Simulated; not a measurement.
**1T-MnI2 monolayer in a perpendicular field**

What dipole does a perpendicular field induce in the 1T-MnI2 monolayer, and does the gap follow? A positive field points along +c.

Program: an electronic-structure code. Level of theory: plane-wave DFT, PBE-D3(BJ), built-in PAW. Results are calculated unless marked as measured.

**1. The structure**

The cell holds 3 atoms: 2 I and 1 Mn. Its edges and angles: a = 3.798 Å, b = 3.798 Å, c = 37.553 Å, α = 90.0°, β = 90.0°, γ = 120.0°. Vacuum lies along c.

**2. Relaxing the slab**

The starting cell is a guess, so the in-plane lattice and the atoms are relaxed first, with the slab cut off from its images along the normal.

The input, input.yaml:

```yaml
crystal:
  lattice:
    - [3.798453, 0.0, 0.0]
    - [-1.8992265, 3.2895567931, 0.0]
    - [0.0, 0.0, 37.5534382949]
  atoms:
    - { symbol: I, position: [0.6666666667, 0.3333333333, 0.456682551] }
    - { symbol: Mn, position: [0.0, 0.0, 0.5], spin: 4.0 }
    - { symbol: I, position: [0.3333333333, 0.6666666667, 0.543317449] }
  periodic: [true, true, false]
magnetization:
  spin_polarized: true
kpoints:
  mp_grid: { grid: [12, 12, 1] }
hamiltonian:
  xc: pbe
  dispersion: d3bj
scf:
  occupations: { method: fermi_dirac, width: 0.05 }
  convergence: { dr2_threshold: 1.0e-09 }
relax:
  f_tol: 0.004
  max_steps: 90
  cell: {}
output:
  write_potential: true
  write_density: true
  volumetric_format: npy
```

Command:

```bash
$ dft run input.yaml --threads 2 --pin off --max-ram 3072MiB --backend cpu --events-out ev --progress --plain --runs-dir out
```

Numbers of over 12 decimals in the logs are rounded to 6 here.

Output:

```text
Warning: relax.cell: scf.convergence.dr2_threshold = 1e-9 eV is looser than the 1.70790666658e-10 eV advised for a relaxation that steers and ends on the stress (1e-10 eV for each atom of the cell: 3, times the square of relax.cell.stress_2d_tol = 0.05 N/m over 13.3 Å (the atoms' height at the walk's start and 5 Å past either face), 3.773e-2 GPa, over a crystal's default 0.05). What an SCF threshold leaves in a stress goes as its square root, and in the free energy as the threshold itself, and one threshold admits the most on a small cell: [figures from the program's tests cut] Set scf.convergence.dr2_threshold to 1.70790666658e-10 eV or tighter. [rest of the remark cut]
Engine: dft, x86_64-unknown-linux-gnu
Pseudopotentials: kind: paw
Pseudopotential: I, paw, valence charge 17, recommended cutoff 420 eV (normal), I.paw
Pseudopotential: Mn, paw, valence charge 15, recommended cutoff 420 eV (normal), Mn.paw
Functional definition: PBE
  parameter kappa = 0.804
  parameter beta = 0.066725
  exchange = pbe_x(kappa = kappa, mu = beta*pi^2/3)
  correlation = pbe_c(beta = beta)
Crystal: 3 atoms, lattice volume = 469.239 Å³
Basis set: ecut = 420 eV, 9197 PW (Γ), exchange–correlation on 54×54×512 points (8 copies of the dense FFT grid, shifted against one another)
Bands: 32, of which v1, the nominal top of the filled ones, is band 25 counted from 1 (24 counted from 0)
Symmetry: 12 space group operations
Space group: P-3m1 (ITA 164), of the structure as read, at distance tolerance 7.8e-5 Å
Magnetic group: BNS 164.85 (UNI 1315), of the structure as read, at distance tolerance 7.8e-5 Å
k-points: 19 of 144
Non-local potential: I, projectors of the file, l = 0: 2, l = 1: 2, l = 2: 2, l = 3: 2
Non-local potential: Mn, projectors of the file, l = 0: 3, l = 1: 2, l = 2: 3, l = 3: 1
PAW form: soft (Blöchl's): semilocal exchange-correlation on the pseudo side does not see the compensation charge
PAW one-centre angular grid: I, 590 points (default); XC on 64 Gauss nodes
PAW one-centre angular grid: Mn, 590 points (default); XC on 64 Gauss nodes
Initial density: superposition of atomic densities (neutral atoms: chi_scale 0, normalization atom)
Starting moments: Σ|m| = 4 μB on 1 of 3 sites
Initial wavefunctions: pseudopotential atomic-orbital guess
Functional: x = pbe(κ = 0.804, μ = 0.219515), c = pbe(β = 0.066725)
iter 1 solved again at ethr=1.53e-3 eV; its pass at ethr=3.10e-3 eV (dr2=7.51e-1 eV) is discarded
SCF iter   1: F=—  HF=-18925.391457 eV  |F-HF|=—  |Δ(HF+E_count)|=         —  Δρ=1.48e-2 (↑1.48e-2 ↓6.25e-3)  dr2=7.57e-1  dr2_m=4.05e-1  M=4.739 μB ∫|m|=4.739 μB  β_m=0.30  ethr=1.53e-3  ⟨swp⟩=1.5  Hψ=11780  notcnv=0
Mixer restart at iter 1: flushing history
preconditioner: auto → LDOS  [metal: Δε(μ)=0.068 eV  Ē_g=9.020 eV  σ=0.050 eV  W_gap=0.33  n_scr=22 (ndim 8)  ℏωp=7.9 eV  f_vac=0.802  D(μ)=1.96/eV (n_scr^D=10)]
spin=Collinear: LDOS preconditioning applied to the charge; magnetization (m = ρ↑ − ρ↓) channel mixes plain (no charge-response kernel on spin).
SCF iter   2: F=—  HF=-18925.743358 eV  |F-HF|=—  |Δ(HF+E_count)|=   3.52e-1  Δρ=1.00e-2 (↑1.00e-2 ↓5.54e-3)  dr2=1.92e-1  dr2_m=2.33e-1  M=4.843 μB ∫|m|=4.843 μB  β_m=0.58  ethr=1.53e-3  ⟨swp⟩=4.1  Hψ=2510  notcnv=0  defer=20
SCF iter   3: F=—  HF=-18926.271083 eV  |F-HF|=—  |Δ(HF+E_count)|=         —  Δρ=2.44e-3 (↑1.19e-3 ↓2.44e-3)  dr2=3.87e-2  dr2_m=3.71e-3  M=4.975 μB ∫|m|=4.975 μB  β_m=0.58  ethr=3.93e-4  ⟨swp⟩=5.0  Hψ=3205  notcnv=0  defer=51
SCF iter   4: F=—  HF=-18926.266769 eV  |F-HF|=—  |Δ(HF+E_count)|=   4.31e-3  Δρ=1.53e-3 (↑1.53e-3 ↓7.67e-4)  dr2=6.15e-3  dr2_m=4.71e-3  M=4.976 μB ∫|m|=4.976 μB  β_m=0.60  ethr=7.89e-5  ⟨swp⟩=3.4  Hψ=2962  notcnv=0  defer=57
SCF iter   5: F=—  HF=-18926.272104 eV  |F-HF|=—  |Δ(HF+E_count)|=   5.33e-3  Δρ=4.26e-4 (↑3.74e-4 ↓4.26e-4)  dr2=7.00e-3  dr2_m=2.64e-4  M=4.976 μB ∫|m|=4.977 μB  β_m=0.51  ethr=1.25e-5  ⟨swp⟩=3.1  Hψ=2854  notcnv=0  defer=58
SCF iter   6: F=—  HF=-18926.271588 eV  |F-HF|=—  |Δ(HF+E_count)|=   5.16e-4  Δρ=1.50e-4 (↑1.50e-4 ↓1.34e-4)  dr2=5.67e-5  dr2_m=7.32e-5  M=4.980 μB ∫|m|=4.980 μB  β_m=0.65  ethr=1.25e-5  ⟨swp⟩=3.6  Hψ=2471  notcnv=0  defer=58
SCF iter   7: F=—  HF=-18926.271638 eV  |F-HF|=—  |Δ(HF+E_count)|=   4.94e-5  Δρ=5.85e-5 (↑5.55e-5 ↓5.85e-5)  dr2=1.46e-5  dr2_m=9.57e-6  M=4.980 μB ∫|m|=4.981 μB  β_m=0.70  ethr=1.16e-7  ⟨swp⟩=3.2  Hψ=2692  notcnv=0  defer=58
SCF iter   8: F=—  HF=-18926.271666 eV  |F-HF|=—  |Δ(HF+E_count)|=   2.85e-5  Δρ=2.37e-5 (↑2.37e-5 ↓1.69e-5)  dr2=1.21e-6  dr2_m=1.47e-6  M=4.980 μB ∫|m|=4.981 μB  β_m=0.70  ethr=2.97e-8  ⟨swp⟩=3.4  Hψ=2757  notcnv=0  defer=58
SCF iter   9: F=—  HF=-18926.271668 eV  |F-HF|=—  |Δ(HF+E_count)|=   1.09e-6  Δρ=8.01e-6 (↑8.01e-6 ↓3.81e-6)  dr2=1.52e-7  dr2_m=1.30e-7  M=4.981 μB ∫|m|=4.981 μB  β_m=0.80  ethr=2.47e-9  ⟨swp⟩=3.1  Hψ=2393  notcnv=0  defer=58
SCF iter  10: F=—  HF=-18926.271668 eV  |F-HF|=—  |Δ(HF+E_count)|=   8.75e-8  Δρ=5.64e-7 (↑4.82e-7 ↓5.64e-7)  dr2=4.49e-9  dr2_m=4.29e-10  M=4.981 μB ∫|m|=4.981 μB  β_m=0.74  ethr=3.11e-10  ⟨swp⟩=3.1  Hψ=2473  notcnv=0  defer=58
SCF iter  11: F=—  HF=-18926.271668 eV  |F-HF|=—  |Δ(HF+E_count)|=   4.67e-8  Δρ=9.58e-8 (↑9.58e-8 ↓8.53e-8)  dr2=4.73e-11  dr2_m=2.24e-11  M=4.981 μB ∫|m|=4.981 μB  β_m=0.81  ethr=9.17e-12  ⟨swp⟩=3.8  Hψ=2689  notcnv=0  defer=58
SCF iter  12: F=-18926.271668 eV  HF=-18926.271668 eV  |F-HF|=1.78e-10  |Δ(HF+E_count)|=   1.06e-9  Δρ=2.80e-8 (↑2.80e-8 ↓2.33e-8)  dr2=6.50e-12  dr2_m=1.96e-12  M=4.981 μB ∫|m|=4.981 μB  ethr=1.00e-12  ⟨swp⟩=8.2  Hψ=7270  notcnv=0
WARN: dispersion: an atom stands within reach of a switch of its C6 between two reference coordination numbers of its element: through that C6 alone, e_disp changes by 0.025 eV or more while the distances to its neighbours run over a stretch of 0.05 Å that contains this geometry (sites counted from 0 in the run's list of atoms or, in a supercell that it derives, in that cell's: here a list of 3) — site 1 (Mn): coordination number 5.768 (about 5.62 to 5.91 with every neighbour 0.05 Å farther or nearer), switch near 5.763 between the references 9.885 (weight 0.59) and 1.641 (weight 0.41), e_disp changing by some 0.16 eV. [rest of the remark cut]
SCF 1 converged in 12 iterations: F = -18926.271668 eV  dr2 = 6.50e-12
  greatest PAW one-centre occupation: 1.004 electrons in one spin orbital (limit 2), on the Mn atom at site 1 (counted from 0), in its partial waves of l = 1
[...]
preconditioner: auto → Resta (q_TF=auto, 1.829 Å⁻¹)  ε∞=1.7  [insulator: Δε(μ)=1.014 eV  Ē_g=8.646 eV  σ=0.050 eV  W_gap=1.00  n_scr=50 (ndim 8)  ℏωp=7.3 eV  f_vac=0.803  D(μ)=0.00/eV (n_scr^D=0)  ε∞_Penn≈1.7  vacuum switching on, ρ_ref=5.4e-3 e/Å³]
spin=Collinear: Resta preconditioning applied to the charge; magnetization (m = ρ↑ − ρ↓) channel mixes plain (no charge-response kernel on spin).
SCF iter   2: F=—  HF=-18926.726372 eV  |F-HF|=—  |Δ(HF+E_count)|=   3.55e-2  Δρ=1.15e-4 (↑1.14e-4 ↓1.15e-4)  dr2=2.42e-5  dr2_m=4.47e-7  M=5.000 μB ∫|m|=5.001 μB  β_m=0.52  ethr=1.62e-7  ⟨swp⟩=4.0  Hψ=2712  notcnv=0  defer=3
SCF iter   3: F=—  HF=-18926.731842 eV  |F-HF|=—  |Δ(HF+E_count)|=   5.47e-3  Δρ=5.97e-5 (↑5.94e-5 ↓5.97e-5)  dr2=4.70e-6  dr2_m=9.38e-8  M=5.000 μB ∫|m|=5.001 μB  β_m=0.61  ethr=4.95e-8  ⟨swp⟩=3.1  Hψ=2138  notcnv=0  defer=9
SCF iter   4: F=—  HF=-18926.734073 eV  |F-HF|=—  |Δ(HF+E_count)|=   2.23e-3  Δρ=2.33e-5 (↑2.33e-5 ↓2.29e-5)  dr2=1.22e-6  dr2_m=5.43e-8  M=5.000 μB ∫|m|=5.001 μB  β_m=0.78  ethr=9.60e-9  ⟨swp⟩=3.2  Hψ=2185  notcnv=0  defer=14
SCF iter   5: F=—  HF=-18926.734594 eV  |F-HF|=—  |Δ(HF+E_count)|=   5.21e-4  Δρ=6.10e-6 (↑6.10e-6 ↓2.07e-6)  dr2=2.21e-7  dr2_m=2.60e-8  M=5.000 μB ∫|m|=5.001 μB  β_m=0.65  ethr=2.50e-9  ⟨swp⟩=3.2  Hψ=2511  notcnv=0  defer=22
SCF iter   6: F=—  HF=-18926.734595 eV  |F-HF|=—  |Δ(HF+E_count)|=   1.22e-6  Δρ=9.43e-7 (↑9.43e-7 ↓7.05e-7)  dr2=1.08e-8  dr2_m=3.00e-10  M=5.000 μB ∫|m|=5.001 μB  β_m=0.69  ethr=4.51e-10  ⟨swp⟩=2.9  Hψ=2414  notcnv=0  defer=27
SCF iter   7: F=—  HF=-18926.734450 eV  |F-HF|=—  |Δ(HF+E_count)|=   1.45e-4  Δρ=7.43e-7 (↑7.43e-7 ↓5.26e-7)  dr2=1.03e-8  dr2_m=7.82e-10  M=5.000 μB ∫|m|=5.001 μB  β_m=0.83  ethr=2.21e-11  ⟨swp⟩=4.3  Hψ=3047  notcnv=0  defer=39
SCF iter   8: F=—  HF=-18926.734450 eV  |F-HF|=—  |Δ(HF+E_count)|=   1.75e-7  Δρ=3.91e-7 (↑3.91e-7 ↓2.86e-7)  dr2=3.19e-9  dr2_m=2.42e-10  M=5.000 μB ∫|m|=5.001 μB  β_m=0.91  ethr=2.09e-11  ⟨swp⟩=2.4  Hψ=1635  notcnv=0  defer=39
iter 9 met the thresholds in force, and the SCF goes on: an eigenvalue changes by 3.74 meV, over its tolerance of 0.05 meV (output.eigenvalues, Limitations)
SCF iter   9: F=-18926.734450 eV  HF=-18926.734450 eV  |F-HF|=2.34e-9  |Δ(HF+E_count)|=   1.91e-8  Δρ=1.18e-7 (↑1.18e-7 ↓8.78e-8)  dr2=2.27e-10  dr2_m=2.59e-11  M=5.000 μB ∫|m|=5.001 μB  β_m=0.96  ethr=2.04e-12  ⟨swp⟩=20.7  Hψ=9403  notcnv=0
iter 10 met the thresholds in force, and the SCF goes on: an eigenvalue changes by 0.11 meV, over its tolerance of 0.05 meV (output.eigenvalues, Limitations)
SCF iter  10: F=-18926.734450 eV  HF=-18926.734450 eV  |F-HF|=8.73e-11  |Δ(HF+E_count)|=   2.24e-9  Δρ=2.61e-8 (↑2.08e-8 ↓2.61e-8)  dr2=1.17e-11  dr2_m=6.13e-13  M=5.000 μB ∫|m|=5.001 μB  β_m=1.00  ethr=1.00e-12  ⟨swp⟩=7.1  Hψ=6201  notcnv=0
Mixer restart at iter 10: flushing history
SCF iter  11: F=-18926.734450 eV  HF=-18926.734450 eV  |F-HF|=1.46e-11  |Δ(HF+E_count)|=  9.46e-11  Δρ=2.48e-8 (↑2.48e-8 ↓9.14e-9)  dr2=3.82e-12  dr2_m=4.45e-13  M=5.000 μB ∫|m|=5.001 μB  ethr=1.00e-12  ⟨swp⟩=7.1  Hψ=5841  notcnv=0
SCF 8 converged in 11 iterations: F = -18926.734450 eV  dr2 = 3.82e-12
relax step   8: F+E_penalty+E_count = -18926.73445024 eV  Δ(F+E_penalty+E_count) = -2.717e-3 eV  max|allowed force component| = 1.115e-3 eV/Å  Δτ_max = 0.0000 Å  P = +0.026 N/m  Ω = 540.681 Å³  fix = [c, alpha, beta]  reactions: c +0.000 N/m  stress off target by 2.61e-2 N/m on what of the cell is left free  SCF on the basis re-selected at this cell (its energy is not comparable with the rows above)  (11 SCF iters)
basis re-selected at this cell: Δ(F+E_penalty+E_count) = -2.717e-3 eV, ΔP = +0.029 N/m vs the last step (what re-selecting the basis moved, of the pressure what is left beyond the Pulay correction that the steps carried, after the strain that the cell walked since its last selection, with what the two solves' SCF thresholds leave and, on support functions, any second-order correction that the steps lacked; it is no measure of the basis error at this ecutwfc). The dense FFT grid was sized anew with the basis: this SCF ran on 30×30×256 points, the steps before it on 27×27×256, so part of this shift can come from that change (see relax.cell in the input reference). [rest of the remark cut]
WARN: The output density's exchange-correlation potential varies sharply where the density is thin. Do not read a vacuum level from v_tot or v_xc, or from such a field of the output density. On a cell that repeats whose density bears no net charge and no dipole along the vacuum's axis use v_es (v_loc + v_h of the components); under efield.dipole_correction with no amplitude use v_es + v_field, which holds any externa [...]
SCF converged after 11 iterations
an eigenvalue changed by more than its tolerance at an iteration that met the thresholds in force, so the SCF went on 2 times, its first undamped step at iteration 10: the last check found none over its tolerance
Magnetization: 5.0000 μB (27.0000 up, 22.0000 down)
Absolute magnetization: 5.0008 μB (∫|ρ↑−ρ↓|, with the PAW one-centre terms)
Spin contamination: 0.0102 ħ² per cell (⟨S²⟩ above its minimum at these occupations)
Per-site moments (μB) at R_I (Å): [(0.107803, 1.189606), (4.435069, 1.189606), (0.107803, 1.189606)]
Free energy (F): -18926.734450 eV
Harris-Foulkes:  -18926.734450 eV  (|F-HF|=1.46e-11)
Internal energy: -18926.734448 eV  (E = F + TS)
E sigma→0 (E₀):  -18926.734449 eV
Entropy (-TS):   -0.000003 eV (-0.001 meV/atom)
Fermi energy:    -4.814096 eV
--- Per-component energies (eV) ---
  E_band       = -1692.425195
  E_kinetic    = 676.068076
  E_local      = -122243.041863  (includes V_loc(G=0)·N_el)
  E_nonlocal   = 72.423703
  E_hartree    = 60672.109098
  E_xc         = -365.982541
  E_vxc        = -397.522055  (∫ρ·V_xc dr)
  E_paw        = -10940.892122  (= ΣΔE_a)
  E_vpaw       = -1144.571385  (= ΣTr[D̂ρ^β])
  E_aug_tail   = -0.000008  (compensation charges beyond the density's cutoff)
  E_ewald      = 53203.368012
  E_disp       = -0.786803  (pairwise vdW)
  E_smearing   = -0.000003  (= −TS)
  E_closure    = -0.000000  (closes the sum)
  Σ components = -18926.734450   (vs F -18926.734450, Δ=0.00e0)
--- Forces (eV/Å), atoms counted from 1 ---
  atom   1  I      0.00000000     0.00000000    -0.00111511
  atom   2  Mn    -0.00000000     0.00000000     0.00000000
  atom   3  I     -0.00000000    -0.00000000     0.00111511
  max |Σ_I F_I| component: 1.16e-18 eV/Å
--- 2D stress c σ (N/m, compression-positive) ---
        0.026120       0.000000      -0.000000
       -0.000000       0.026120      -0.000000
       -0.000000      -0.000000       0.000000
  P = ½ c Tr σ = 0.0261 N/m
--- Band table (eV; the first three rows and the last of 38) ---
  k-point 0 ↑: bands = [... 21 lower, -7.6492, -7.1484, -6.3086, -6.3086, -5.3076, -5.3076, -2.1334, -1.2607, ... 3 higher]
  k-point 1 ↑: bands = [... 21 lower, -7.7061, -7.0782, -6.5364, -6.3615, -5.5625, -5.3453, -1.8812, -0.9207, ... 3 higher]
  k-point 2 ↑: bands = [... 21 lower, -7.8161, -6.9857, -6.9264, -6.5234, -6.0219, -5.4221, -1.4486, -0.7106, ... 3 higher]
  k-point 18 ↓: bands = [... 21 lower, -7.4494, -3.7458, -3.5724, -3.5724, -3.0986, -3.0986, -0.7871, 0.7291, ... 3 higher]
  the weakly bound empty levels are not read free of the cell's end (no_gap_told)
--- Relaxed structure (7 steps of the walk, 7 accepted, 1 SCFs on fresh bases) ---
  F+E_penalty+E_count = -18926.73445024 eV   max|allowed force component| = 1.115e-3 eV/Å   (the final SCF, on the basis selected at the relaxed cell)
  cell:  # Å, volume = 540.6813 Å³
    - [4.077374, 0.0, 0]
    - [-2.038687, 3.531109, 0]
    - [0, 0, 37.5534382949]
  atoms:
    - { symbol: I, position: [0.666667, 0.333333, 0.455639] }
    - { symbol: Mn, position: [0, 0, 0.500000] }
    - { symbol: I, position: [0.333333, 0.666667, 0.544361] }
```

Wall time 6.1 min (2 threads of Intel Xeon at 2.50GHz (Skylake/Cascade Lake), shared host); peak memory 1.1 GiB; 11 min of CPU time.

The steps of the relaxation:

```
step  energy less that of the first step (eV)  largest force component (eV/Å)  volume (Å³)
   1                                   0.0000                          3.0271       469.24
   2                                  -0.3037                          0.3563       482.56
   3                                  -0.4441                          0.0922       520.04
   4                                  -0.4536                          0.1368       530.62
   5                                  -0.4590                          0.0742       538.64
   6                                  -0.4600                          0.0174       541.06
   7                                  -0.4601                          0.0014       540.68
  8*                                  -0.4628                          0.0011       540.68
```

Relaxation steps marked * repeat the geometry before them on a plane-wave basis chosen anew for their cell, so energy and pressure can jump there.

The run keeps the 12 symmetry operations that it works with, so distortions that break them were not tested.

```
cell as run  before  after  change
      a (Å)   3.798  4.077  +7.3 %
      b (Å)   3.798  4.077  +7.3 %
```

The atoms that moved most (Å, along periodic axes as changes of fractional coordinates times the final cell, across vacuum about the mean position):

```
atom     dx     dy      dz  length
  I3  0.000  0.000   0.039   0.039
  I1  0.000  0.000  -0.039   0.039
```

The relaxed structure:

```xyz
3
Lattice="4.0774 0.0000 0.0000 -2.0387 3.5311 0.0000 0.0000 0.0000 37.5534" Properties=species:S:1:pos:R:3
I     2.0387    1.1770   17.1108
Mn    0.0000    0.0000   18.7767
I     0.0000    2.3541   20.4426
```

Numbers from this step:

- total moment: 5.000 μB
- site moments: 0.1078, 4.435, 0.1078 μB

Site moment by atom:

```
atom  site moment (μB)
  I1              0.11
 Mn2              4.44
  I3              0.11
```

The lattice constant a goes from 3.798 to 4.077 Å.

[end of part 1 of 3]

[Logs are printed without paths, hosts, clocks, repeated set-up lines and the standing remarks that a program may print on its own settings, such as how far it seeks lower states.]

[Hosts, paths, dates, database ids (printed as entryN), source tags and the programs' standing remarks are cut or masked in the printed files.]

[Maps of the electrostatic potential energy from the program leave out the sawtooth potential of an applied field or a dipole correction, so their vacuum need not be flat; planar profiles and work functions include it.]
